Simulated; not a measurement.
**CO on V(110): change of the work function**

Aim: the work function of V(110) at several coverages of CO (hollow site), and the dipole that each adsorbate carries.

Calculated with an electronic-structure code; plane-wave DFT, PBE, built-in PAW, in the first sound run; inputs show where later runs differ.

## (1) The structure

The cell holds 4 atoms: 4 V. Cell: a = 2.615 Å, b = 2.615 Å, c = 24.406 Å, α = 90.0°, β = 90.0°, γ = 70.5°. Vacuum lies along c.

Structure file:

```cif
data_structure
_symmetry_space_group_name_H-M 'P 1'
_symmetry_Int_Tables_number 1
_cell_length_a 2.6154
_cell_length_b 2.6154
_cell_length_c 24.4064
_cell_angle_alpha 90.000
_cell_angle_beta 90.000
_cell_angle_gamma 70.529
_cell_volume 157.40
loop_
_atom_site_label
_atom_site_type_symbol
_atom_site_fract_x
_atom_site_fract_y
_atom_site_fract_z
_atom_site_occupancy
V1 V 0.00000 0.00000 0.36876 1
V2 V 0.50000 0.50000 0.45625 1
V3 V 0.00000 0.00000 0.54375 1
V4 V 0.50000 0.50000 0.63124 1
```

## (2) The clean slab

The bare slab comes first, as the zero from which every change is counted. The two lowest layers are held at bulk places and the upper ones relax. The dipole correction removes the false field that a one-sided slab makes across the periodic vacuum, so each face gets a flat vacuum level of its own.

The input, input.yaml:

```yaml
crystal:
  lattice:
    - [2.1354624792, -1.51, 0.0]
    - [2.1354624792, 1.51, 0.0]
    - [0.0, 0.0, 24.4063874376]
  atoms:
    - { symbol: V, position: [0.0, 0.0, 0.368755926] }
    - { symbol: V, position: [0.5, 0.5, 0.4562519753] }
    - { symbol: V, position: [0.0, 0.0, 0.5437480247] }
    - { symbol: V, position: [0.5, 0.5, 0.631244074] }
kpoints:
  mp_grid: { grid: [12, 12, 1] }
hamiltonian:
  xc: pbe
scf:
  occupations: { method: fermi_dirac, width: 0.1 }
  convergence: { dr2_threshold: 1.0e-08 }
efield:
  axis: 3
  dipole_correction: true
  ramp_position: 0.97
  ramp_width: 0.06
relax:
  f_tol: 0.02
  max_steps: 60
  constraints: [{ sites: [0, 1] }]
output:
  write_potential: true
  write_density: true
  volumetric_format: npy
```

The run is started by

```sh
> dft run input.yaml --threads 8 --pin off --max-ram 12288MiB --backend cpu --events-out ev --progress --plain --runs-dir out
```

Numbers of over 12 decimals in the logs are rounded to 6 here.

What it wrote:

```text
Engine: dft, x86_64-unknown-linux-gnu
Pseudopotentials: kind: paw
Pseudopotential: V, paw, valence charge 13, recommended cutoff 420 eV (normal), V.paw
Functional definition: PBE
  parameter kappa = 0.804
  parameter beta = 0.066725
  exchange = pbe_x(kappa = kappa, mu = beta*pi^2/3)
  correlation = pbe_c(beta = beta)
Crystal: 4 atoms, lattice volume = 157.399 Å³
Basis set: ecut = 420 eV, 3051 PW (Γ), exchange–correlation on 36×36×360 points (8 copies of the dense FFT grid, shifted against one another)
Bands: 32, of which v1, the nominal top of the filled ones, is band 26 counted from 1 (25 counted from 0)
Symmetry: 4 space group operations
k-points: 43 of 144
Non-local potential: V, projectors of the file, l = 0: 3, l = 1: 2, l = 2: 3, l = 3: 1
PAW form: soft (Blöchl's): semilocal exchange-correlation on the pseudo side does not see the compensation charge
PAW one-centre angular grid: V, 590 points (default); XC on 64 Gauss nodes
Initial density: superposition of atomic densities (neutral atoms: chi_scale 0, normalization atom), corrected by the library's trained network
Initial wavefunctions: pseudopotential atomic-orbital guess
Functional: x = pbe(κ = 0.804, μ = 0.219515), c = pbe(β = 0.066725)
SCF iter   1: F=—  HF=-11647.722970 eV  |F-HF|=—  |Δ(HF+E_count)|=         —  Δρ=5.17e-3  dr2=2.39e-1  ethr=1.77e-3  p=0.000 e·Å  D=2.37e-13 V/Å  ΔV_dip=-0.00 eV  dr2_dipole=4.30e-7  V_vac-E_F(+/−)=4.79/4.79 eV  ⟨swp⟩=7.5  Hψ=6163  notcnv=0
efield: sawtooth ramp at fractional position 0.9700 (set: `efield.ramp_position`, or a place that a band, a saddle search or an elastic batch's reference lends), width 0.0600; the density the first Hamiltonian is built on has a dipole p = 0.000 e·Å; the dipole correction subtracts the counter field D = 2.37e-13 V/Å, which shifts the + side's vacuum level by -0.00 eV against the − side's; the planar-averaged density in the ramp window peaks in size at 3.1e-5 e/Å³
preconditioner: auto → LDOS  [metal: Δε(μ)=0.005 eV  Ē_g=2.720 eV  σ=0.100 eV  W_gap=0.01  n_scr=16 (ndim 8)  ℏωp=13.2 eV  f_vac=0.577  D(μ)=7.21/eV (n_scr^D=66)  β→1.0]
SCF iter   2: F=—  HF=-11647.718349 eV  |F-HF|=—  |Δ(HF+E_count)|=   4.62e-3  Δρ=4.09e-3  dr2=4.12e-2  ethr=4.60e-4  p=0.000 e·Å  D=8.67e-6 V/Å  ΔV_dip=-0.00 eV  dr2_dipole=3.24e-7  V_vac-E_F(+/−)=4.73/4.73 eV  ⟨swp⟩=2.2  Hψ=2346  notcnv=0
SCF iter   3: F=—  HF=-11647.712176 eV  |F-HF|=—  |Δ(HF+E_count)|=   6.17e-3  Δρ=1.63e-3  dr2=5.49e-3  ethr=7.93e-5  p=-0.000 e·Å  D=-5.94e-5 V/Å  ΔV_dip=0.00 eV  dr2_dipole=2.00e-7  V_vac-E_F(+/−)=4.78/4.78 eV  ⟨swp⟩=2.9  Hψ=2799  notcnv=0
SCF iter   4: F=—  HF=-11647.711411 eV  |F-HF|=—  |Δ(HF+E_count)|=   7.65e-4  Δρ=2.50e-4  dr2=1.30e-4  ethr=1.06e-5  p=-0.000 e·Å  D=-5.15e-6 V/Å  ΔV_dip=0.00 eV  dr2_dipole=2.10e-7  V_vac-E_F(+/−)=4.77/4.77 eV  ⟨swp⟩=2.2  Hψ=1913  notcnv=0
SCF iter   5: F=—  HF=-11647.711528 eV  |F-HF|=—  |Δ(HF+E_count)|=   1.17e-4  Δρ=1.30e-4  dr2=3.74e-5  ethr=2.49e-7  p=-0.000 e·Å  D=-1.68e-5 V/Å  ΔV_dip=0.00 eV  dr2_dipole=3.95e-7  V_vac-E_F(+/−)=4.78/4.78 eV  ⟨swp⟩=3.3  Hψ=2770  notcnv=0
SCF iter   6: F=—  HF=-11647.711473 eV  |F-HF|=—  |Δ(HF+E_count)|=   5.50e-5  Δρ=5.82e-5  dr2=6.46e-6  ethr=7.20e-8  p=0.000 e·Å  D=1.78e-6 V/Å  ΔV_dip=-0.00 eV  dr2_dipole=5.23e-8  V_vac-E_F(+/−)=4.78/4.78 eV  ⟨swp⟩=2.0  Hψ=2040  notcnv=0
SCF iter   7: F=—  HF=-11647.711475 eV  |F-HF|=—  |Δ(HF+E_count)|=   1.78e-6  Δρ=1.38e-5  dr2=1.24e-6  ethr=1.24e-8  p=0.000 e·Å  D=3.04e-7 V/Å  ΔV_dip=-0.00 eV  dr2_dipole=8.74e-11  V_vac-E_F(+/−)=4.78/4.78 eV  ⟨swp⟩=2.3  Hψ=2051  notcnv=0
SCF iter   8: F=—  HF=-11647.711475 eV  |F-HF|=—  |Δ(HF+E_count)|=   2.24e-7  Δρ=8.87e-6  dr2=3.95e-7  ethr=2.38e-9  p=0.000 e·Å  D=1.66e-7 V/Å  ΔV_dip=-0.00 eV  dr2_dipole=6.56e-11  V_vac-E_F(+/−)=4.78/4.78 eV  ⟨swp⟩=2.1  Hψ=1782  notcnv=0
SCF iter   9: F=—  HF=-11647.711475 eV  |F-HF|=—  |Δ(HF+E_count)|=   6.78e-8  Δρ=2.33e-6  dr2=1.39e-8  ethr=7.59e-10  p=0.000 e·Å  D=7.59e-7 V/Å  ΔV_dip=-0.00 eV  dr2_dipole=5.60e-10  V_vac-E_F(+/−)=4.79/4.79 eV  ⟨swp⟩=1.9  Hψ=1604  notcnv=0
SCF iter  10: F=-11647.711475 eV  HF=-11647.711475 eV  |F-HF|=5.11e-9  |Δ(HF+E_count)|=   1.54e-8  Δρ=1.10e-6  dr2=2.55e-9  ethr=1.92e-11  p=-0.000 e·Å  D=-1.05e-7 V/Å  ΔV_dip=0.00 eV  dr2_dipole=2.92e-10  V_vac-E_F(+/−)=4.79/4.79 eV  ⟨swp⟩=10.0  Hψ=9045  notcnv=0
SCF 1 converged in 10 iterations: F = -11647.711475 eV  dr2 = 2.55e-9
  greatest PAW one-centre occupation: 1.000 electrons in one spin orbital (limit 2), on the V atom at site 2 (counted from 0), in its partial waves of l = 0
relax step   1: F+E_penalty+E_count = -11647.71147510 eV  Δ(F+E_penalty+E_count) = +0.000e0 eV  max|allowed force component| = 5.561e-1 eV/Å  Δτ_max = 0.0000 Å  (10 SCF iters, accepted)
Initial density: handed on by an earlier stage of this run
Initial wavefunctions: those handed on with the density
SCF iter   1: F=—  HF=-11647.873456 eV  |F-HF|=—  |Δ(HF+E_count)|=         —  Δρ=1.96e-2  dr2=4.06e0  ethr=3.10e-3  p=-0.000 e·Å  D=-1.35e-6 V/Å  ΔV_dip=0.00 eV  dr2_dipole=4.19e-1  V_vac-E_F(+/−)=4.81/4.81 eV  ⟨swp⟩=4.3  Hψ=3721  notcnv=0
efield: sawtooth ramp at fractional position 0.9700 (set: `efield.ramp_position`, or a place that a band, a saddle search or an elastic batch's reference lends), width 0.0600; the density the first Hamiltonian is built on has a dipole p = -0.000 e·Å; the dipole correction subtracts the counter field D = -1.35e-6 V/Å, which shifts the + side's vacuum level by +0.00 eV against the − side's; the planar-averaged density in the ramp window peaks in size at 5.7e-6 e/Å³
preconditioner: auto → LDOS  [metal: Δε(μ)=0.029 eV  Ē_g=2.817 eV  σ=0.100 eV  W_gap=0.07  n_scr=16 (ndim 8)  ℏωp=13.2 eV  f_vac=0.582  D(μ)=6.72/eV (n_scr^D=56)  β→1.0]
SCF iter   2: F=—  HF=-11647.786449 eV  |F-HF|=—  |Δ(HF+E_count)|=   8.70e-2  Δρ=7.00e-3  dr2=4.05e-1  ethr=3.10e-3  p=0.010 e·Å  D=1.11e-2 V/Å  ΔV_dip=-0.27 eV  dr2_dipole=5.04e-3  V_vac-E_F(+/−)=4.49/4.76 eV  ⟨swp⟩=2.0  Hψ=2039  notcnv=0
SCF iter   3: F=—  HF=-11647.765178 eV  |F-HF|=—  |Δ(HF+E_count)|=   2.13e-2  Δρ=2.20e-3  dr2=3.83e-2  ethr=7.78e-4  p=0.002 e·Å  D=2.51e-3 V/Å  ΔV_dip=-0.06 eV  dr2_dipole=4.66e-3  V_vac-E_F(+/−)=4.73/4.80 eV  ⟨swp⟩=2.2  Hψ=2069  notcnv=0
SCF iter   4: F=—  HF=-11647.760734 eV  |F-HF|=—  |Δ(HF+E_count)|=   4.44e-3  Δρ=8.00e-4  dr2=1.87e-3  ethr=7.36e-5  p=0.003 e·Å  D=3.95e-3 V/Å  ΔV_dip=-0.10 eV  dr2_dipole=2.94e-5  V_vac-E_F(+/−)=4.70/4.79 eV  ⟨swp⟩=3.2  Hψ=2665  notcnv=0
[...]
SCF iter   4: F=—  HF=-11647.767053 eV  |F-HF|=—  |Δ(HF+E_count)|=   8.26e-4  Δρ=2.58e-4  dr2=2.11e-4  ethr=9.11e-6  p=0.004 e·Å  D=4.48e-3 V/Å  ΔV_dip=-0.11 eV  dr2_dipole=1.99e-5  V_vac-E_F(+/−)=4.68/4.79 eV  ⟨swp⟩=3.2  Hψ=2446  notcnv=0
SCF iter   5: F=—  HF=-11647.767076 eV  |F-HF|=—  |Δ(HF+E_count)|=   2.28e-5  Δρ=9.68e-5  dr2=1.92e-5  ethr=4.06e-7  p=0.004 e·Å  D=4.36e-3 V/Å  ΔV_dip=-0.11 eV  dr2_dipole=1.54e-7  V_vac-E_F(+/−)=4.69/4.79 eV  ⟨swp⟩=2.5  Hψ=2200  notcnv=0
SCF iter   6: F=—  HF=-11647.767035 eV  |F-HF|=—  |Δ(HF+E_count)|=   4.02e-5  Δρ=3.08e-5  dr2=3.00e-6  ethr=3.70e-8  p=0.004 e·Å  D=4.23e-3 V/Å  ΔV_dip=-0.10 eV  dr2_dipole=1.13e-7  V_vac-E_F(+/−)=4.69/4.79 eV  ⟨swp⟩=2.2  Hψ=1907  notcnv=0
SCF iter   7: F=—  HF=-11647.767039 eV  |F-HF|=—  |Δ(HF+E_count)|=   4.11e-6  Δρ=1.92e-5  dr2=1.16e-6  ethr=5.76e-9  p=0.004 e·Å  D=4.17e-3 V/Å  ΔV_dip=-0.10 eV  dr2_dipole=7.85e-8  V_vac-E_F(+/−)=4.69/4.79 eV  ⟨swp⟩=2.0  Hψ=1803  notcnv=0
SCF iter   8: F=—  HF=-11647.767040 eV  |F-HF|=—  |Δ(HF+E_count)|=   2.45e-7  Δρ=7.92e-6  dr2=2.21e-7  ethr=2.23e-9  p=0.004 e·Å  D=4.13e-3 V/Å  ΔV_dip=-0.10 eV  dr2_dipole=2.38e-9  V_vac-E_F(+/−)=4.69/4.79 eV  ⟨swp⟩=2.1  Hψ=1693  notcnv=0
SCF iter   9: F=—  HF=-11647.767040 eV  |F-HF|=—  |Δ(HF+E_count)|=   3.34e-8  Δρ=1.71e-6  dr2=1.69e-8  ethr=4.26e-10  p=0.004 e·Å  D=4.10e-3 V/Å  ΔV_dip=-0.10 eV  dr2_dipole=1.31e-10  V_vac-E_F(+/−)=4.69/4.79 eV  ⟨swp⟩=2.0  Hψ=1755  notcnv=0
SCF iter  10: F=-11647.767040 eV  HF=-11647.767040 eV  |F-HF|=8.88e-10  |Δ(HF+E_count)|=   4.93e-9  Δρ=6.76e-7  dr2=1.47e-9  ethr=1.92e-11  p=0.004 e·Å  D=4.10e-3 V/Å  ΔV_dip=-0.10 eV  dr2_dipole=4.72e-11  V_vac-E_F(+/−)=4.69/4.79 eV  ⟨swp⟩=9.3  Hψ=8757  notcnv=0
SCF 3 converged in 10 iterations: F = -11647.767040 eV  dr2 = 1.47e-9
relax step   3: F+E_penalty+E_count = -11647.76703978 eV  Δ(F+E_penalty+E_count) = -6.393e-3 eV  max|allowed force component| = 2.959e-2 eV/Å  Δτ_max = 0.0581 Å  (10 SCF iters, accepted)
SCF iter   1: F=—  HF=-11647.767548 eV  |F-HF|=—  |Δ(HF+E_count)|=         —  Δρ=1.11e-3  dr2=1.07e-2  ethr=1.41e-4  p=0.004 e·Å  D=4.10e-3 V/Å  ΔV_dip=-0.10 eV  dr2_dipole=4.82e-4  V_vac-E_F(+/−)=4.69/4.79 eV  ⟨swp⟩=1.7  Hψ=2168  notcnv=0
efield: sawtooth ramp at fractional position 0.9700 (set: `efield.ramp_position`, or a place that a band, a saddle search or an elastic batch's reference lends), width 0.0600; the density the first Hamiltonian is built on has a dipole p = 0.004 e·Å; the dipole correction subtracts the counter field D = 4.10e-3 V/Å, which shifts the + side's vacuum level by -0.10 eV against the − side's; the planar-averaged density in the ramp window peaks in size at 3.9e-6 e/Å³
preconditioner: auto → LDOS  [metal: Δε(μ)=0.005 eV  Ē_g=2.795 eV  σ=0.100 eV  W_gap=0.01  n_scr=16 (ndim 8)  ℏωp=13.2 eV  f_vac=0.583  D(μ)=6.99/eV (n_scr^D=58)  β→1.0]
SCF iter   2: F=—  HF=-11647.767272 eV  |F-HF|=—  |Δ(HF+E_count)|=   2.75e-4  Δρ=3.83e-4  dr2=9.27e-4  ethr=2.05e-5  p=0.003 e·Å  D=3.42e-3 V/Å  ΔV_dip=-0.08 eV  dr2_dipole=7.77e-6  V_vac-E_F(+/−)=4.71/4.80 eV  ⟨swp⟩=1.0  Hψ=1720  notcnv=0
SCF iter   3: F=—  HF=-11647.767213 eV  |F-HF|=—  |Δ(HF+E_count)|=   5.91e-5  Δρ=1.32e-4  dr2=1.17e-4  ethr=1.78e-6  p=0.003 e·Å  D=3.93e-3 V/Å  ΔV_dip=-0.10 eV  dr2_dipole=7.01e-6  V_vac-E_F(+/−)=4.70/4.79 eV  ⟨swp⟩=2.9  Hψ=2496  notcnv=0
SCF iter   4: F=—  HF=-11647.767202 eV  |F-HF|=—  |Δ(HF+E_count)|=   1.08e-5  Δρ=3.63e-5  dr2=6.64e-6  ethr=2.25e-7  p=0.003 e·Å  D=3.85e-3 V/Å  ΔV_dip=-0.09 eV  dr2_dipole=7.99e-7  V_vac-E_F(+/−)=4.70/4.79 eV  ⟨swp⟩=2.3  Hψ=2013  notcnv=0
SCF iter   5: F=—  HF=-11647.767140 eV  |F-HF|=—  |Δ(HF+E_count)|=   6.24e-5  Δρ=1.10e-5  dr2=3.81e-7  ethr=1.28e-8  p=0.003 e·Å  D=3.86e-3 V/Å  ΔV_dip=-0.09 eV  dr2_dipole=4.11e-8  V_vac-E_F(+/−)=4.70/4.79 eV  ⟨swp⟩=2.1  Hψ=1808  notcnv=0
SCF iter   6: F=—  HF=-11647.767140 eV  |F-HF|=—  |Δ(HF+E_count)|=   3.87e-7  Δρ=3.24e-6  dr2=2.95e-8  ethr=7.32e-10  p=0.003 e·Å  D=3.88e-3 V/Å  ΔV_dip=-0.09 eV  dr2_dipole=1.06e-11  V_vac-E_F(+/−)=4.70/4.79 eV  ⟨swp⟩=2.2  Hψ=1821  notcnv=0
SCF iter   7: F=-11647.767140 eV  HF=-11647.767140 eV  |F-HF|=2.65e-9  |Δ(HF+E_count)|=   2.19e-8  Δρ=1.91e-6  dr2=9.54e-9  ethr=1.92e-11  p=0.003 e·Å  D=3.89e-3 V/Å  ΔV_dip=-0.09 eV  dr2_dipole=3.54e-10  V_vac-E_F(+/−)=4.70/4.79 eV  ⟨swp⟩=9.7  Hψ=8974  notcnv=0
SCF 4 converged in 7 iterations: F = -11647.767140 eV  dr2 = 9.54e-9
relax step   4: F+E_penalty+E_count = -11647.76714041 eV  Δ(F+E_penalty+E_count) = -1.006e-4 eV  max|allowed force component| = 5.377e-4 eV/Å  Δτ_max = 0.0078 Å  (7 SCF iters, accepted)
NSCF: frozen V_eff on 43 k-points
the band table was solved once a step of the walk had ended and its energy, with any forces and stress, was formed, with the checks that follow a solve (7188 applications of the Hamiltonian). They found nothing against the state; the energy, forces and stress were not computed again (output.eigenvalues in the input reference)
WARN: The input density's exchange-correlation potential varies sharply where the density is thin. Do not read a vacuum level from v_tot or v_xc, or from such a field of the output density. On a cell that repeats whose density bears no net charge and no dipole along the vacuum's axis use v_es (v_loc + v_h of the components); under efield.dipole_correction with no amplitude use v_es + v_field, which holds any external [...]
SCF converged after 7 iterations
Free energy (F): -11647.767140 eV
Harris-Foulkes:  -11647.767140 eV  (|F-HF|=2.65e-9)
Internal energy: -11647.538836 eV  (E = F + TS)
E sigma→0 (E₀):  -11647.652988 eV
Entropy (-TS):   -0.228304 eV (-57.076 meV/atom)
Fermi energy:    2.732027 eV
Dipole field:    D = 0.003862 V/Å  (p = 0.003359 e·Å, saw-weighted, corrected)
Work function:   Φ+ = 4.6991 eV   Φ− = 4.7933 eV
Levels:          The Fermi level and band energies are counted from a zero that moves with the ramp; work functions are not
--- Per-component energies (eV) ---
  E_band       = -1299.172342
  E_kinetic    = 1340.922270
  E_local      = -72367.313228  (includes V_loc(G=0)·N_el)
  E_nonlocal   = -179.140968
  E_hartree    = 35678.237710
  E_xc         = -518.672982
  E_vxc        = -657.245186  (∫ρ·V_xc dr)
  E_paw        = -4452.040346  (= ΣΔE_a)
  E_vpaw       = -792.878697  (= ΣTr[D̂ρ^β])
  E_aug_tail   = 0.001056  (compensation charges beyond the density's cutoff)
  E_efield     = 0.000006  (sawtooth field / dipole correction)
  E_vefield    = 0.012272  (∫n·V_field dr)
  E_ewald      = 28850.467647
  E_smearing   = -0.228304  (= −TS)
  E_closure    = 0.000000  (closes the sum)
  Σ components = -11647.767140   (vs F -11647.767140, Δ=0.00e0)
--- Forces (eV/Å), atoms counted from 1 ---
  atom   1  V      0.00000000     0.00000000     0.56659750
  atom   2  V     -0.00000000     0.00000000    -0.56615666
  atom   3  V     -0.00000000     0.00000000    -0.00053767
  atom   4  V      0.00000000     0.00000000     0.00014196
  max |Σ_I F_I| component: 4.51e-5 eV/Å
--- Band table (eV; the first three rows and the last of 43) ---
  k-point 0: bands = [... 22 lower, 2.3073, 2.4877, 2.5236, 3.0056, 3.0062, 3.1422, 3.2161, 4.0113, ... 2 higher]
  k-point 1: bands = [... 22 lower, 2.2552, 2.4617, 2.5296, 2.8708, 2.9855, 3.1411, 3.2520, 3.7202, ... 2 higher]
  k-point 2: bands = [... 22 lower, 2.1404, 2.3394, 2.4936, 2.5538, 2.7271, 3.0432, 3.4687, 3.5554, ... 2 higher]
  k-point 42: bands = [... 22 lower, 1.7050, 2.0457, 2.7250, 3.9432, 4.2407, 4.3045, 4.6264, 4.9361, ... 2 higher]
--- Relaxed structure (4 steps of the walk, 4 accepted, 0 SCFs on fresh bases) ---
  F+E_penalty+E_count = -11647.76714041 eV   max|allowed force component| = 5.377e-4 eV/Å
  atoms:
    - { symbol: V, position: [0.0, 0.0, 0.368756] }
    - { symbol: V, position: [0.500000, 0.500000, 0.4562519753] }
    - { symbol: V, position: [-1.5947380783840979e-18, -1.5947380783840979e-18, 0.542072] }
    - { symbol: V, position: [0.500000, 0.500000, 0.622915] }
```

It took 16 s on 8 threads of Intel Xeon Platinum 8259CL at 2.50GHz (Skylake/Cascade Lake), shared host; peak memory 0.69 GiB.

This run has no spin polarisation, although V can carry a moment.

Step by step:

```
step  energy less that of the first step (eV)  largest force component (eV/Å)
   1                                   0.0000                          0.5561
   2                                  -0.0492                          0.2232
   3                                  -0.0556                          0.0296
   4                                  -0.0557                          0.0005
```

The run keeps the 4 symmetry operations that it works with, so distortions that break them were not tested.

The atoms that moved most (Å):

```csv
atom,dx,dy,dz,length
V4,0.000,0.000,-0.203,0.203
V3,0.000,0.000,-0.041,0.041
```

The relaxed structure:

```xyz
4
Lattice="2.1355 -1.5100 0.0000 2.1355 1.5100 0.0000 0.0000 0.0000 24.4064" Properties=species:S:1:pos:R:3
V     0.0000    0.0000    9.0000
V     2.1355    0.0000   11.1355
V     0.0000    0.0000   13.2300
V     2.1355    0.0000   15.2031
```

This step gave:

```yaml
energy_at_zero_smearing: -11647.6530 eV
work_function_upper_face: 4.699 eV
work_function_lower_face: 4.793 eV
dipole_along_the_normal: 0.003359 e·Å
step_between_the_vacuum_levels: -0.09425 eV
```

Running mean over 2.135 Å of the planar mean; the ramp of the sawtooth is left out. Table of electron's electrostatic potential energy less the Fermi level by z:

z (Å), electron's electrostatic potential energy less the Fermi level (eV) and a bar from the least value:
```
      3.0       4.79 ##############################
      3.5       4.79 ##############################
      4.0       4.79 ##############################
      4.5       4.79 ##############################
      5.0       4.78 ##############################
      5.5       4.75 ##############################
      6.0       4.66 ##############################
      6.5       4.37 #############################
      7.0       3.50 ###########################
      7.5       0.95 ######################
      8.0      -3.01 #############
      8.5      -6.52 #####
      9.0      -7.87 ##
      9.5      -7.87 ##
     10.0      -7.76 ###
     10.5      -7.73 ###
     11.0      -7.74 ###
     11.5      -7.88 ##
     12.0      -8.01 ##
     12.5      -8.00 ##
     13.0      -7.90 ##
     13.5      -8.31 #
     14.0      -8.88 
     14.5      -8.92 
     15.0      -8.41 #
     15.5      -7.45 ###
     16.0      -4.63 #########
     16.5      -0.66 ##################
     17.0       2.67 #########################
     17.5       4.04 ############################
     18.0       4.48 #############################
     18.5       4.63 ##############################
     19.0       4.68 ##############################
     19.5       4.69 ##############################
     20.0       4.70 ##############################
     20.5       4.70 ##############################
     21.0       4.70 ##############################
```

The relaxation took 4 steps and lowered the energy by 0.056 eV; the largest force on the free atoms ends at 5.4e-4 eV/Å.

The work function of the upper face is 4.70 eV.

[end of part 1 of 6]

[Logs are printed without paths, hosts, clocks, repeated set-up lines and the standing remarks that a program may print on its own settings, such as how far it seeks lower states.]

[Hosts, paths, dates, database ids (printed as entryN), source tags and the programs' standing remarks are cut or masked in the printed files.]

[Maps of the electrostatic potential energy from the program leave out the sawtooth potential of an applied field or a dipole correction, so their vacuum need not be flat; planar profiles and work functions include it.]
